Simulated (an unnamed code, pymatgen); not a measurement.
## CdGa2Mo4: diffraction from a script

Aim: the powder lines of CdGa2Mo4, from the structure by a short script. A made-up structure: cell and coordinates come from a PBE relaxation of a made-up starting structure.

Library: pymatgen 2026.9.24; kinematic powder X-ray diffraction, neutral independent atoms without anomalous dispersion, Lorentz-polarisation factor of an unpolarised beam without monochromator.

## Run 1: Cu Kα (mean) X-rays, λ = 1.54184 Å

File sample.cif:

```cif
data_sample
_cell_length_a 5.32379
_cell_length_b 5.32379
_cell_length_c 11.06154
_cell_angle_alpha 90.0000
_cell_angle_beta 90.0000
_cell_angle_gamma 90.0000
_space_group_name_H-M_alt 'I-4'
_space_group_IT_number 82
loop_
_space_group_symop_operation_xyz
  'x,y,z'
  'y,-x,-z'
  '-x,-y,z'
  '-y,x,-z'
  'x+1/2,y+1/2,z+1/2'
  'y+1/2,-x+1/2,-z+1/2'
  '-x+1/2,-y+1/2,z+1/2'
  '-y+1/2,x+1/2,-z+1/2'
loop_
_atom_site_label
_atom_site_type_symbol
_atom_site_fract_x
_atom_site_fract_y
_atom_site_fract_z
_atom_site_occupancy
  Cd1 Cd 0.000000 0.000000 0.000000 1
  Mo1 Mo 0.23041 0.89395 0.29713 1
  Ga1 Ga 0.500000 0.500000 0.000000 1
  Ga2 Ga 0.000000 0.500000 0.250000 1
```

Contents of run.py:

```python
from pymatgen.analysis.diffraction.xrd import XRDCalculator
from pymatgen.io.cif import CifParser

s = CifParser("sample.cif", occupancy_tolerance=1.01).parse_structures(primitive=False)[0]
print(s.composition.formula, "|", len(s), "sites | density %.3f g/cm^3" % s.density)
calc = XRDCalculator(wavelength="CuKa")
pat = calc.get_pattern(s, two_theta_range=(0, 50))
print("2theta      d       I   hkl x multiplicity")
for tt, d, i, hkls in zip(pat.x, pat.d_hkls, pat.y, pat.hkls):
    if i >= 0.5:
        print("%7.3f %7.4f %7.2f  " % (tt, d, i) + " ".join("(" + " ".join(map(str, h["hkl"])) + ")x%d" % h["multiplicity"] for h in hkls))
```

```console
$ python run.py
```

```text
Cd2 Ga4 Mo8 | 14 sites | density 6.733 g/cm^3
2theta      d       I   hkl x multiplicity
 16.025  5.5308   51.52  (0 0 2)x2
 18.496  4.7971    9.19  (1 0 1)x8
 23.634  3.7645   21.06  (1 1 0)x4
 28.686  3.1120   78.72  (1 1 2)x8
 29.468  3.0312   33.54  (1 0 3)x8
 32.374  2.7654   33.76  (0 0 4)x2
 33.670  2.6619    5.04  (2 0 0)x4
 37.496  2.3986   38.73  (2 0 2)x8
 38.685  2.3276  100.00  (2 1 1)x16
 40.475  2.2287   28.48  (1 1 4)x8
 44.340  2.0429    7.35  (1 0 5)x8
 45.341  2.0001   42.14  (2 1 3)x16
 47.405  1.9178   24.53  (2 0 4)x8
 48.356  1.8822    3.80  (2 2 0)x4
 49.437  1.8436    2.24  (0 0 6)x2
```

Run time: 1.1 s on 4 threads of Arm Neoverse V2, on a shared host, peak memory 0.18 GiB.

15 lines are printed; the strongest is 121 at 38.69° (d = 2.328 Å).

## Run 2

Contents of run.py:

```python
from pymatgen.analysis.diffraction.xrd import XRDCalculator
from pymatgen.io.cif import CifParser

s = CifParser("sample.cif", occupancy_tolerance=1.01).parse_structures(primitive=False)[0]
print(s.composition.formula, "|", len(s), "sites | density %.3f g/cm^3" % s.density)
calc = XRDCalculator(wavelength="CuKa1")
pat = calc.get_pattern(s, two_theta_range=(0, 1.57))
from math import pi
print("  2theta        Q        d        I  hkl")
for tt, d, i, hkls in zip(pat.x, pat.d_hkls, pat.y, pat.hkls):
    if i >= 0.1:
        print(f"{tt:8.3f} {2 * pi / d:8.4f} {d:8.4f} {i:8.2f}  " + " ".join("(" + " ".join(map(str, h["hkl"])) + ")x%d" % h["multiplicity"] for h in hkls))
```

```console
$ python run.py
```

```text
Cd2 Ga4 Mo8 | 14 sites | density 6.733 g/cm^3
ValueError: max() iterable argument is empty
```

Time and hardware: 1.1 s on 4 threads of Arm Neoverse V2, on a shared host, peak memory 0.18 GiB.

What went wrong?

The fault: two-theta range typed in radians. The range is in degrees of 2θ, so 0 to 1.57 holds next to nothing. This output isn't the pattern of the compound under the conditions meant.

## Run 3: Cu Kα (mean) X-rays, λ = 1.54184 Å

Changes to sample.cif:

```diff
@@ -29,2 +29,4 @@
-  Ga1 Ga 0.500000 0.500000 0.000000 1
-  Ga2 Ga 0.000000 0.500000 0.250000 1
+  Ga1 Ga 0.500000 0.500000 0.000000 0.95
+  Al1 Al 0.500000 0.500000 0.000000 0.05
+  Ga2 Ga 0.000000 0.500000 0.250000 0.95
+  Al2 Al 0.000000 0.500000 0.250000 0.05
```

Contents of run.py:

```python
from pymatgen.analysis.diffraction.xrd import XRDCalculator
from pymatgen.io.cif import CifParser

s = CifParser("sample.cif", occupancy_tolerance=1.01).parse_structures(primitive=False)[0]
print(s.composition.formula, "|", len(s), "sites | density %.3f g/cm^3" % s.density)
calc = XRDCalculator(wavelength="CuKa")
pat = calc.get_pattern(s, two_theta_range=(0, 50))
print("2theta      d       I   hkl x multiplicity")
for tt, d, i, hkls in zip(pat.x, pat.d_hkls, pat.y, pat.hkls):
    if i >= 0.5:
        print("%7.3f %7.4f %7.2f  " % (tt, d, i) + " ".join("(" + " ".join(map(str, h["hkl"])) + ")x%d" % h["multiplicity"] for h in hkls))
```

```console
$ python run.py
```

```text
Al0.2 Cd2 Ga3.8 Mo8 | 14 sites | density 6.688 g/cm^3
2theta      d       I   hkl x multiplicity
 16.025  5.5308   51.84  (0 0 2)x2
 18.496  4.7971    9.87  (1 0 1)x8
 23.634  3.7645   21.20  (1 1 0)x4
 28.686  3.1120   76.88  (1 1 2)x8
 29.468  3.0312   34.66  (1 0 3)x8
 32.374  2.7654   33.21  (0 0 4)x2
 33.670  2.6619    4.68  (2 0 0)x4
 37.496  2.3986   38.97  (2 0 2)x8
 38.685  2.3276  100.00  (2 1 1)x16
 40.475  2.2287   28.66  (1 1 4)x8
 44.340  2.0429    7.09  (1 0 5)x8
 45.341  2.0001   41.71  (2 1 3)x16
 47.405  1.9178   24.15  (2 0 4)x8
 48.356  1.8822    3.62  (2 2 0)x4
 49.437  1.8436    2.26  (0 0 6)x2
```

Run time: 1.1 s on 4 threads of Arm Neoverse V2, with other jobs on the host, peak memory 0.18 GiB.

15 lines are printed; the strongest is 121 at 38.69° (d = 2.328 Å), with Al in place of Ga, at the fixed cell, x = 0.05.

## Run 4: Cu Kα (mean) X-rays, λ = 1.54184 Å

Changes to sample.cif:

```diff
@@ -29,4 +29,4 @@
-  Ga1 Ga 0.500000 0.500000 0.000000 0.95
-  Al1 Al 0.500000 0.500000 0.000000 0.05
-  Ga2 Ga 0.000000 0.500000 0.250000 0.95
-  Al2 Al 0.000000 0.500000 0.250000 0.05
+  Ga1 Ga 0.500000 0.500000 0.000000 0.7
+  Al1 Al 0.500000 0.500000 0.000000 0.3
+  Ga2 Ga 0.000000 0.500000 0.250000 0.7
+  Al2 Al 0.000000 0.500000 0.250000 0.3
```

```console
$ python run.py
```

```text
Al1.2 Cd2 Ga2.8 Mo8 | 14 sites | density 6.461 g/cm^3
2theta      d       I   hkl x multiplicity
 16.025  5.5308   53.35  (0 0 2)x2
 18.496  4.7971   14.41  (1 0 1)x8
 23.634  3.7645   21.81  (1 1 0)x4
 28.686  3.1120   67.83  (1 1 2)x8
 29.468  3.0312   40.72  (1 0 3)x8
 32.374  2.7654   30.38  (0 0 4)x2
 33.670  2.6619    3.04  (2 0 0)x4
 37.496  2.3986   40.11  (2 0 2)x8
 38.685  2.3276  100.00  (2 1 1)x16
 40.475  2.2287   29.49  (1 1 4)x8
 44.340  2.0429    5.85  (1 0 5)x8
 45.341  2.0001   39.55  (2 1 3)x16
 47.405  1.9178   22.34  (2 0 4)x8
 48.356  1.8822    2.76  (2 2 0)x4
 49.437  1.8436    2.32  (0 0 6)x2
```

It took 1.2 s on 4 threads of Arm Neoverse V2 (shared host), peak memory 0.18 GiB.

15 lines are printed; the strongest is 121 at 38.69° (d = 2.328 Å), with Al in place of Ga, at the fixed cell, x = 0.3.

## Run 5: Cu Kα (mean) X-rays, λ = 1.54184 Å

Changes to sample.cif:

```diff
@@ -29,4 +29,4 @@
-  Ga1 Ga 0.500000 0.500000 0.000000 0.7
-  Al1 Al 0.500000 0.500000 0.000000 0.3
-  Ga2 Ga 0.000000 0.500000 0.250000 0.7
-  Al2 Al 0.000000 0.500000 0.250000 0.3
+  Ga1 Ga 0.500000 0.500000 0.000000 0.5
+  Al1 Al 0.500000 0.500000 0.000000 0.5
+  Ga2 Ga 0.000000 0.500000 0.250000 0.5
+  Al2 Al 0.000000 0.500000 0.250000 0.5
```

```console
$ python run.py
```

```text
Al2 Cd2 Ga2 Mo8 | 14 sites | density 6.280 g/cm^3
2theta      d       I   hkl x multiplicity
 16.025  5.5308   54.39  (0 0 2)x2
 18.496  4.7971   19.38  (1 0 1)x8
 23.634  3.7645   22.24  (1 1 0)x4
 28.686  3.1120   60.84  (1 1 2)x8
 29.468  3.0312   46.05  (1 0 3)x8
 32.374  2.7654   28.04  (0 0 4)x2
 33.670  2.6619    1.96  (2 0 0)x4
 37.496  2.3986   40.89  (2 0 2)x8
 38.685  2.3276  100.00  (2 1 1)x16
 40.475  2.2287   30.07  (1 1 4)x8
 44.340  2.0429    4.91  (1 0 5)x8
 45.341  2.0001   37.84  (2 1 3)x16
 47.405  1.9178   20.95  (2 0 4)x8
 48.356  1.8822    2.13  (2 2 0)x4
 49.437  1.8436    2.37  (0 0 6)x2
```

It took 1.1 s on 4 threads of Arm Neoverse V2 (shared host), peak memory 0.18 GiB.

15 lines are printed; the strongest is 121 at 38.69° (d = 2.328 Å), with Al in place of Ga, at the fixed cell, x = 0.5.

**Reading.** The cell of run 1 is tetragonal, I-4. All indices obey h+k+l=2n, so the lattice is body-centred (I). The space group sets no further condition on zones or rows. Absences alone leave I4, I-4, I4/m, I422, I4mm, I-4m2, I-42m and I4/mmm; intensities must choose among them.

[Logs are printed without paths, hosts, clocks, repeated set-up lines and the standing remarks that a program may print on its own settings, such as how far it seeks lower states.]

[A formula made up here can match a known compound.]
